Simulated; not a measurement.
# Ti2CS2 MXene bilayer (AB) in a perpendicular field

Aim: how the Ti2CS2 MXene bilayer (AB) screens a field along its normal, and what the field does to its bands. A positive field points along +c.

Program: an electronic-structure code. Level of theory: plane-wave DFT, PBE-D3(BJ), built-in PAW (set soft_1); PAW set soft_1, in the first sound run; inputs show where later runs differ. Results are calculated unless marked as measured.

**1. The starting structure**

The cell holds 10 atoms: 4 S, 4 Ti and 2 C. Cell: a = 3.100 Å, b = 3.100 Å, c = 60.617 Å, α = 90.0°, β = 90.0°, γ = 120.0°. Regions: layer 1: Ti2CS2 MXene, 5 atoms (2 S, 2 Ti and 1 C); layer 2: Ti2CS2 MXene, 5 atoms (2 S, 2 Ti and 1 C). Vacuum lies along c.

**2. Relaxing the slab**

The starting cell is a guess, so the in-plane lattice and the atoms are relaxed first, with the slab cut off from its images along the normal.

The input, input.yaml:

```yaml
crystal:
  lattice:
    - [3.10024, 0.0, 0.0]
    - [-1.55012, 2.6848865978, 0.0]
    - [0.0, 0.0, 60.6169840365]
  atoms:
    - { symbol: S, position: [0.3333333333, 0.6666666667, 0.3777819099] }
    - { symbol: Ti, position: [0.6666666667, 0.3333333333, 0.4063378325] }
    - { symbol: C, position: [0.0, 0.0, 0.426518185] }
    - { symbol: Ti, position: [0.3333333333, 0.6666666667, 0.4466985375] }
    - { symbol: S, position: [0.6666666667, 0.3333333333, 0.4752544601] }
    - { symbol: S, position: [0.6666666667, 0.3333333333, 0.5247455399] }
    - { symbol: Ti, position: [0.0, 0.0, 0.5533014625] }
    - { symbol: C, position: [0.3333333333, 0.6666666667, 0.573481815] }
    - { symbol: Ti, position: [0.6666666667, 0.3333333333, 0.5936621675] }
    - { symbol: S, position: [0.0, 0.0, 0.6222180901] }
  periodic: [true, true, false]
kpoints:
  mp_grid: { grid: [12, 12, 1] }
hamiltonian:
  xc: pbe
  dispersion: d3bj
  pseudopotentials: { kind: paw, paw: { folder: soft_1 } }
scf:
  occupations: { method: fermi_dirac, width: 0.05 }
  convergence: { dr2_threshold: 1.0e-09 }
relax:
  f_tol: 0.004
  max_steps: 90
  cell: {}
output:
  write_potential: true
  write_density: true
  volumetric_format: npy
```

Started as:

```
dft run input.yaml --threads 4 --pin off --max-ram 6144MiB --backend cpu --events-out ev --progress --plain --runs-dir out
```

Numbers of over 12 decimals in the logs are rounded to 6 here.

The program printed:

```text
Warning: relax.cell: scf.convergence.dr2_threshold = 1e-9 eV is looser than the 1.62368581823e-10 eV advised for a relaxation that steers and ends on the stress (1e-10 eV for each atom of the cell: 10, times the square of relax.cell.stress_2d_tol = 0.05 N/m over 24.8 Å (the atoms' height at the walk's start and 5 Å past either face), 2.015e-2 GPa, over a crystal's default 0.05). What an SCF threshold leaves in a stress goes as its square root, and in the free energy as the threshold itself, and one threshold admits the most on a small cell: [figures from the program's tests cut] Set scf.convergence.dr2_threshold to 1.62368581823e-10 eV or tighter. [rest of the remark cut]
Engine: dft, x86_64-unknown-linux-gnu
Pseudopotentials: kind: paw
Pseudopotential: S, paw, valence charge 6, recommended cutoff 420 eV (normal), soft_1/S.paw
Pseudopotential: Ti, paw, valence charge 12, recommended cutoff 420 eV (normal), soft_1/Ti.paw
Pseudopotential: C, paw, valence charge 4, recommended cutoff 420 eV (normal), soft_1/C.paw
Functional definition: PBE
  parameter kappa = 0.804
  parameter beta = 0.066725
  exchange = pbe_x(kappa = kappa, mu = beta*pi^2/3)
  correlation = pbe_c(beta = beta)
Crystal: 10 atoms, lattice volume = 504.563 Å³
Basis set: ecut = 420 eV, 9791 PW (Γ), exchange–correlation on 48×48×864 points (8 copies of the dense FFT grid, shifted against one another)
Bands: 50, of which v1, the nominal top of the filled ones, is band 40 counted from 1 (39 counted from 0)
Symmetry: 12 space group operations
Space group: P-3m1 (ITA 164), of the structure as read, at distance tolerance 8.0e-5 Å
k-points: 19 of 144
Non-local potential: S, projectors of the file, l = 0: 2, l = 1: 2, l = 2: 1
Non-local potential: Ti, projectors of the file, l = 0: 3, l = 1: 2, l = 2: 3, l = 3: 1
Non-local potential: C, projectors of the file, l = 0: 2, l = 1: 2, l = 2: 1
PAW form: soft (Blöchl's): semilocal exchange-correlation on the pseudo side does not see the compensation charge
PAW one-centre angular grid: S, 110 points (default); XC on 64 Gauss nodes
PAW one-centre angular grid: Ti, 590 points (default); XC on 64 Gauss nodes
PAW one-centre angular grid: C, 110 points (default); XC on 64 Gauss nodes
Initial density: superposition of atomic densities (neutral atoms: chi_scale 0, normalization atom)
Initial wavefunctions: pseudopotential atomic-orbital guess
Functional: x = pbe(κ = 0.804, μ = 0.219515), c = pbe(β = 0.066725)
SCF iter   1: F=—  HF=-14130.092122 eV  |F-HF|=—  |Δ(HF+E_count)|=         —  Δρ=5.90e-2  dr2=4.15e1  ethr=3.10e-3  ⟨swp⟩=10.2  Hψ=6023  notcnv=0  defer=5
preconditioner: auto → LDOS  [metal: Δε(μ)=0.080 eV  Ē_g=7.514 eV  σ=0.050 eV  W_gap=0.36  n_scr=38 (ndim 8)  ℏωp=11.5 eV  f_vac=0.693  D(μ)=5.71/eV (n_scr^D=26)  β→1.0]
SCF iter   2: F=—  HF=-14130.837107 eV  |F-HF|=—  |Δ(HF+E_count)|=   7.45e-1  Δρ=7.54e-2  dr2=4.72e1  ethr=3.10e-3  ⟨swp⟩=7.6  Hψ=3551  notcnv=0  defer=46
SCF iter   3: F=—  HF=-14122.453955 eV  |F-HF|=—  |Δ(HF+E_count)|=    8.38e0  Δρ=1.05e-2  dr2=7.62e-1  ethr=3.10e-3  ⟨swp⟩=5.6  Hψ=2907  notcnv=0  defer=40
SCF iter   4: F=—  HF=-14122.360659 eV  |F-HF|=—  |Δ(HF+E_count)|=   9.33e-2  Δρ=2.70e-3  dr2=1.03e-1  ethr=9.52e-4  ⟨swp⟩=3.8  Hψ=2224  notcnv=0  defer=50
SCF iter   5: F=—  HF=-14122.353139 eV  |F-HF|=—  |Δ(HF+E_count)|=   7.52e-3  Δρ=1.15e-3  dr2=1.07e-2  ethr=1.29e-4  ⟨swp⟩=3.9  Hψ=2209  notcnv=0  defer=47
SCF iter   6: F=—  HF=-14122.351375 eV  |F-HF|=—  |Δ(HF+E_count)|=   1.76e-3  Δρ=4.87e-4  dr2=2.06e-3  ethr=1.33e-5  ⟨swp⟩=3.2  Hψ=1991  notcnv=0  defer=46
SCF iter   7: F=—  HF=-14122.351067 eV  |F-HF|=—  |Δ(HF+E_count)|=   3.08e-4  Δρ=5.28e-5  dr2=2.35e-5  ethr=2.58e-6  ⟨swp⟩=3.4  Hψ=2078  notcnv=0  defer=46
SCF iter   8: F=—  HF=-14122.351055 eV  |F-HF|=—  |Δ(HF+E_count)|=   1.13e-5  Δρ=2.89e-5  dr2=7.17e-6  ethr=2.93e-8  ⟨swp⟩=3.9  Hψ=1988  notcnv=0  defer=46
SCF iter   9: F=—  HF=-14122.351294 eV  |F-HF|=—  |Δ(HF+E_count)|=   2.39e-4  Δρ=1.24e-5  dr2=9.40e-7  ethr=8.96e-9  ⟨swp⟩=2.6  Hψ=1361  notcnv=0  defer=46
SCF iter  10: F=—  HF=-14122.351294 eV  |F-HF|=—  |Δ(HF+E_count)|=   2.21e-8  Δρ=2.83e-6  dr2=7.51e-8  ethr=1.18e-9  ⟨swp⟩=3.5  Hψ=1971  notcnv=0  defer=46
SCF iter  11: F=—  HF=-14122.351294 eV  |F-HF|=—  |Δ(HF+E_count)|=   3.19e-9  Δρ=4.49e-7  dr2=1.04e-9  ethr=9.38e-11  ⟨swp⟩=3.0  Hψ=1800  notcnv=0  defer=46
SCF iter  12: F=-14122.351294 eV  HF=-14122.351294 eV  |F-HF|=4.01e-9  |Δ(HF+E_count)|=   8.19e-9  Δρ=1.60e-7  dr2=1.08e-10  ethr=1.25e-12  ⟨swp⟩=12.9  Hψ=7869  notcnv=0
SCF 1 converged in 12 iterations: F = -14122.351294 eV  dr2 = 1.08e-10
  greatest PAW one-centre occupation: 0.999 electrons in one spin orbital (limit 2), on the Ti atom at site 8 (counted from 0), in its partial waves of l = 0
relax step   1: F+E_penalty+E_count = -14122.35129431 eV  Δ(F+E_penalty+E_count) = +0.000e0 eV  max|allowed force component| = 1.900e0 eV/Å  Δτ_max = 0.0000 Å  P = +0.235 N/m  Ω = 504.563 Å³  fix = [c, alpha, beta]  reactions: c +0.000 N/m  (12 SCF iters, accepted)
Crystal: 10 atoms, lattice volume = 519.399 Å³
Basis set: ecut = 420 eV, 10043 PW (Γ), exchange–correlation on 48×48×864 points (8 copies of the dense FFT grid, shifted against one another)
Initial density: handed on by an earlier stage of this run
Initial wavefunctions: those handed on with the density
iter 1 solved again at ethr=2.20e-4 eV; its pass at ethr=3.10e-3 eV (dr2=1.76e-1 eV) is discarded
SCF iter   1: F=—  HF=-14123.011453 eV  |F-HF|=—  |Δ(HF+E_count)|=         —  Δρ=5.38e-3  dr2=1.81e-1  ethr=2.20e-4  ⟨swp⟩=4.2  Hψ=7382  notcnv=0
preconditioner: auto → LDOS  [metal: Δε(μ)=0.033 eV  Ē_g=6.893 eV  σ=0.050 eV  W_gap=0.16  n_scr=38 (ndim 8)  ℏωp=11.3 eV  f_vac=0.703  D(μ)=2.16/eV (n_scr^D=16)  β→1.0]
SCF iter   2: F=—  HF=-14123.041722 eV  |F-HF|=—  |Δ(HF+E_count)|=   3.03e-2  Δρ=6.06e-3  dr2=3.26e-1  ethr=2.20e-4  ⟨swp⟩=4.9  Hψ=2348  notcnv=0  defer=6
SCF iter   3: F=—  HF=-14122.979901 eV  |F-HF|=—  |Δ(HF+E_count)|=   6.18e-2  Δρ=1.52e-3  dr2=2.09e-2  ethr=2.20e-4  ⟨swp⟩=4.7  Hψ=2295  notcnv=0  defer=14
SCF iter   4: F=—  HF=-14122.979964 eV  |F-HF|=—  |Δ(HF+E_count)|=   6.30e-5  Δρ=5.12e-4  dr2=1.96e-3  ethr=2.61e-5  ⟨swp⟩=2.3  Hψ=1755  notcnv=0  defer=22
SCF iter   5: F=—  HF=-14122.979331 eV  |F-HF|=—  |Δ(HF+E_count)|=   6.33e-4  Δρ=1.61e-4  dr2=9.44e-5  ethr=2.45e-6  ⟨swp⟩=3.3  Hψ=1979  notcnv=0  defer=22
SCF iter   6: F=—  HF=-14122.979336 eV  |F-HF|=—  |Δ(HF+E_count)|=   5.14e-6  Δρ=9.17e-5  dr2=1.01e-4  ethr=1.18e-7  ⟨swp⟩=4.1  Hψ=2511  notcnv=0  defer=22
[...]
SCF iter   9: F=—  HF=-14123.020646 eV  |F-HF|=—  |Δ(HF+E_count)|=   1.05e-7  Δρ=1.55e-6  dr2=1.45e-8  ethr=5.29e-11  ⟨swp⟩=3.1  Hψ=1977  notcnv=0  defer=37
SCF iter  10: F=—  HF=-14123.020646 eV  |F-HF|=—  |Δ(HF+E_count)|=   1.76e-8  Δρ=8.99e-7  dr2=7.48e-9  ethr=1.81e-11  ⟨swp⟩=3.4  Hψ=1868  notcnv=0  defer=37
SCF iter  11: F=—  HF=-14123.020646 eV  |F-HF|=—  |Δ(HF+E_count)|=   4.64e-9  Δρ=4.27e-7  dr2=1.65e-9  ethr=9.35e-12  ⟨swp⟩=2.4  Hψ=1294  notcnv=0  defer=37
SCF iter  12: F=-14123.020646 eV  HF=-14123.020646 eV  |F-HF|=6.18e-11  |Δ(HF+E_count)|=   2.51e-9  Δρ=8.95e-8  dr2=5.14e-11  ethr=1.25e-12  ⟨swp⟩=11.7  Hψ=6992  notcnv=0
SCF 3 converged in 12 iterations: F = -14123.020646 eV  dr2 = 5.14e-11
relax step   3: F+E_penalty+E_count = -14123.02064565 eV  Δ(F+E_penalty+E_count) = -4.108e-2 eV  max|allowed force component| = 1.199e-1 eV/Å  Δτ_max = 0.1188 Å  P = +2.077 N/m  Ω = 521.958 Å³  energy of the carried Pulay correction = -2.718e-3 eV  fix = [c, alpha, beta]  reactions: c +0.000 N/m  (12 SCF iters, accepted)
[...]
relax step   4: F+E_penalty+E_count = -14123.02645582 eV  Δ(F+E_penalty+E_count) = -5.810e-3 eV  max|allowed force component| = 8.124e-3 eV/Å  Δτ_max = 0.0221 Å  P = +0.247 N/m  Ω = 524.139 Å³  energy of the carried Pulay correction = -3.052e-3 eV  fix = [c, alpha, beta]  reactions: c +0.000 N/m  (10 SCF iters, accepted)
[...]
relax step   5: F+E_penalty+E_count = -14123.02644746 eV  Δ(F+E_penalty+E_count) = +8.359e-6 eV  max|allowed force component| = 1.995e-3 eV/Å  Δτ_max = 0.0057 Å  P = -0.007 N/m  Ω = 524.672 Å³  energy of the carried Pulay correction = -3.134e-3 eV  fix = [c, alpha, beta]  reactions: c -0.000 N/m  (8 SCF iters, accepted)
Initial wavefunctions: pseudopotential atomic-orbital guess (no wavefunctions were taken with the density)
iter 1 solved again at ethr=3.24e-7 eV; its pass at ethr=3.10e-3 eV (dr2=2.60e-4 eV) is discarded
SCF iter   1: F=—  HF=-14123.029606 eV  |F-HF|=—  |Δ(HF+E_count)|=         —  Δρ=5.84e-5  dr2=1.77e-6  ethr=3.24e-7  ⟨swp⟩=6.6  Hψ=10450  notcnv=0
preconditioner: auto → LDOS  [insulator: Δε(μ)=0.153 eV  Ē_g=6.920 eV  σ=0.050 eV  W_gap=0.63  n_scr=38 (ndim 8)  ℏωp=11.2 eV  f_vac=0.705  D(μ)=1.53/eV (n_scr^D=14)  ε∞_Penn≈3.6  β→1.0]
SCF iter   2: F=—  HF=-14123.030088 eV  |F-HF|=—  |Δ(HF+E_count)|=   4.82e-4  Δρ=3.13e-5  dr2=6.66e-6  ethr=2.22e-9  ⟨swp⟩=3.9  Hψ=2458  notcnv=0
SCF iter   3: F=—  HF=-14123.030088 eV  |F-HF|=—  |Δ(HF+E_count)|=   4.56e-7  Δρ=2.53e-5  dr2=5.30e-6  ethr=2.22e-9  ⟨swp⟩=2.6  Hψ=1810  notcnv=0
SCF iter   4: F=—  HF=-14123.030087 eV  |F-HF|=—  |Δ(HF+E_count)|=   8.25e-7  Δρ=1.07e-5  dr2=7.76e-7  ethr=2.22e-9  ⟨swp⟩=2.9  Hψ=1681  notcnv=0
SCF iter   5: F=—  HF=-14123.030087 eV  |F-HF|=—  |Δ(HF+E_count)|=   1.46e-7  Δρ=2.36e-6  dr2=3.94e-8  ethr=9.70e-10  ⟨swp⟩=3.3  Hψ=1946  notcnv=0
SCF iter   6: F=-14123.030087 eV  HF=-14123.030087 eV  |F-HF|=2.34e-8  |Δ(HF+E_count)|=   1.33e-8  Δρ=2.98e-7  dr2=7.47e-10  ethr=1.25e-12  ⟨swp⟩=16.4  Hψ=10069  notcnv=0
SCF 6 converged in 6 iterations: F = -14123.030087 eV  dr2 = 7.47e-10
relax step   6: F+E_penalty+E_count = -14123.03008721 eV  Δ(F+E_penalty+E_count) = -3.640e-3 eV  max|allowed force component| = 2.229e-3 eV/Å  Δτ_max = 0.0000 Å  P = +0.031 N/m  Ω = 524.672 Å³  fix = [c, alpha, beta]  reactions: c +0.000 N/m  stress off target by 3.13e-2 N/m on what of the cell is left free  SCF on the basis re-selected at this cell (its energy is not comparable with the rows above)  (6 SCF iters)
basis re-selected at this cell: Δ(F+E_penalty+E_count) = -3.640e-3 eV, ΔP = +0.039 N/m vs the last step (what re-selecting the basis moved, of the pressure what is left beyond the Pulay correction that the steps carried, after the strain that the cell walked since its last selection, with what the two solves' SCF thresholds leave and, on support functions, any second-order correction that the steps lacked; it is no m [...]
WARN: The output density's exchange-correlation potential varies sharply where the density is thin. Do not read a vacuum level from v_tot or v_xc, or from such a field of the output density. On a cell that repeats whose density bears no net charge and no dipole along the vacuum's axis use v_es (v_loc + v_h of the components); under efield.dipole_correction with no amplitude use v_es + v_field, which holds any externa [...]
SCF converged after 6 iterations
Free energy (F): -14123.030087 eV
Harris-Foulkes:  -14123.030087 eV  (|F-HF|=2.34e-8)
Internal energy: -14123.015886 eV  (E = F + TS)
E sigma→0 (E₀):  -14123.022987 eV
Entropy (-TS):   -0.014201 eV (-1.420 meV/atom)
Fermi energy:    -6.118099 eV
--- Per-component energies (eV) ---
  E_band       = -1962.826211
  E_kinetic    = 1717.707153
  E_local      = -654097.253021  (includes V_loc(G=0)·N_el)
  E_nonlocal   = 423.396372
  E_hartree    = 325885.302931
  E_xc         = -919.325428
  E_vxc        = -1035.536291  (∫ρ·V_xc dr)
  E_paw        = -6798.252551  (= ΣΔE_a)
  E_vpaw       = -741.754876  (= ΣTr[D̂ρ^β])
  E_aug_tail   = -0.000263  (compensation charges beyond the density's cutoff)
  E_ewald      = 319669.191711
  E_disp       = -3.782791  (pairwise vdW)
  E_smearing   = -0.014201  (= −TS)
  E_closure    = -0.000000  (closes the sum)
  Σ components = -14123.030087   (vs F -14123.030087, Δ=0.00e0)
--- Forces (eV/Å), atoms counted from 1 ---
  atom   1  S     -0.00000000     0.00000000    -0.00046826
  atom   2  Ti     0.00000000    -0.00000000    -0.00142475
  atom   3  C     -0.00000000     0.00000000     0.00189177
  atom   4  Ti     0.00000000     0.00000000     0.00161803
  atom   5  S      0.00000000    -0.00000000    -0.00222919
  atom   6  S     -0.00000000     0.00000000     0.00222919
  atom   7  Ti    -0.00000000    -0.00000000    -0.00161803
  atom   8  C      0.00000000    -0.00000000    -0.00189177
  atom   9  Ti     0.00000000     0.00000000     0.00142475
  atom  10  S      0.00000000    -0.00000000     0.00046826
  max |Σ_I F_I| component: 7.01e-18 eV/Å
--- 2D stress c σ (N/m, compression-positive) ---
        0.031300      -0.000000      -0.000000
       -0.000000       0.031300      -0.000000
       -0.000000      -0.000000       0.000000
  P = ½ c Tr σ = 0.0313 N/m
--- Band table (eV; the first three rows and the last of 19) ---
  k-point 0: bands = [... 36 lower, -5.2399, -5.2399, -5.2385, -5.2385, -5.1624, -4.9310, -4.9310, -4.8814, ... 6 higher]
  k-point 1: bands = [... 36 lower, -6.0194, -5.9773, -5.7317, -5.7128, -5.2584, -5.1106, -4.5955, -4.5698, ... 6 higher]
  k-point 2: bands = [... 36 lower, -6.8178, -6.3864, -6.2199, -6.1957, -5.5660, -5.4728, -4.4509, -4.4352, ... 6 higher]
  k-point 18: bands = [... 36 lower, -8.3438, -8.2423, -8.2423, -7.8363, -4.1650, -4.1650, -3.9838, -3.9326, ... 6 higher]
  the weakly bound empty levels are not read free of the cell's end (no_gap_told)
--- Relaxed structure (5 steps of the walk, 5 accepted, 1 SCFs on fresh bases) ---
  F+E_penalty+E_count = -14123.03008721 eV   max|allowed force component| = 2.229e-3 eV/Å   (the final SCF, on the basis selected at the relaxed cell)
  cell:  # Å, volume = 524.6716 Å³
    - [3.161413, 0.0, 0]
    - [-1.580707, 2.737864, 0]
    - [0, 0, 60.6169840365]
  atoms:
    - { symbol: S, position: [0.333333, 0.666667, 0.382239] }
    - { symbol: Ti, position: [0.666667, 0.333333, 0.407817] }
    - { symbol: C, position: [7.623182979364163e-18, 1.1102230246493907e-17, 0.427694] }
    - { symbol: Ti, position: [0.333333, 0.666667, 0.447677] }
    - { symbol: S, position: [0.666667, 0.333333, 0.473044] }
    - { symbol: S, position: [0.666667, 0.333333, 0.526956] }
    - { symbol: Ti, position: [4.5054931905917914e-18, 1.1102230246493903e-17, 0.552323] }
    - { symbol: C, position: [0.333333, 0.666667, 0.572306] }
    - { symbol: Ti, position: [0.666667, 0.333333, 0.592183] }
    - { symbol: S, position: [-5.285420216571564e-19, 1.1102230246493899e-17, 0.617761] }
```

Wall time 60 s (4 threads of Intel Xeon Platinum 8375C at 2.90GHz (Ice Lake), shared host); peak memory 1.4 GiB.

The steps of the relaxation:

| step | energy less that of the first step (eV) | largest force component (eV/Å) | volume (Å³) |
| --- | --- | --- | --- |
| 1 | 0.0000 | 1.9004 | 504.56 |
| 2 | -0.6283 | 0.6939 | 519.40 |
| 3 | -0.6694 | 0.1199 | 521.96 |
| 4 | -0.6752 | 0.0081 | 524.14 |
| 5 | -0.6752 | 0.0020 | 524.67 |
| 6* | -0.6788 | 0.0022 | 524.67 |

Relaxation steps marked * repeat the geometry before them on a plane-wave basis chosen anew for their cell, so energy and pressure can jump there.

Forces are held to the 12 operations that the run works with; a distortion that breaks them can't arise in this run.

| cell as run | before | after | change |
| --- | --- | --- | --- |
| a (Å) | 3.100 | 3.161 | +2.0 % |
| b (Å) | 3.100 | 3.161 | +2.0 % |

The atoms that moved most (Å, along periodic axes as changes of fractional coordinates times the final cell, across vacuum about the mean position):

| atom | dx | dy | dz | length |
| --- | --- | --- | --- | --- |
| S10 | 0.000 | 0.000 | -0.270 | 0.270 |
| S1 | 0.000 | 0.000 | 0.270 | 0.270 |
| S6 | 0.000 | 0.000 | 0.134 | 0.134 |
| S5 | 0.000 | 0.000 | -0.134 | 0.134 |
| Ti9 | 0.000 | 0.000 | -0.090 | 0.090 |
| Ti2 | 0.000 | 0.000 | 0.090 | 0.090 |
| C3 | 0.000 | 0.000 | 0.071 | 0.071 |
| C8 | 0.000 | 0.000 | -0.071 | 0.071 |

This step gave:

| Quantity | Value |
| --- | --- |
| energy at zero smearing | -14123.0230 eV |

The lattice constant a goes from 3.100 to 3.161 Å.

[end of part 1 of 3]

[Logs are printed without paths, hosts, clocks, repeated set-up lines and the standing remarks that a program may print on its own settings, such as how far it seeks lower states.]

[Hosts, paths, dates, database ids (printed as entryN), source tags and the programs' standing remarks are cut or masked in the printed files.]

[Maps of the electrostatic potential energy from the program leave out the sawtooth potential of an applied field or a dipole correction, so their vacuum need not be flat; planar profiles and work functions include it.]
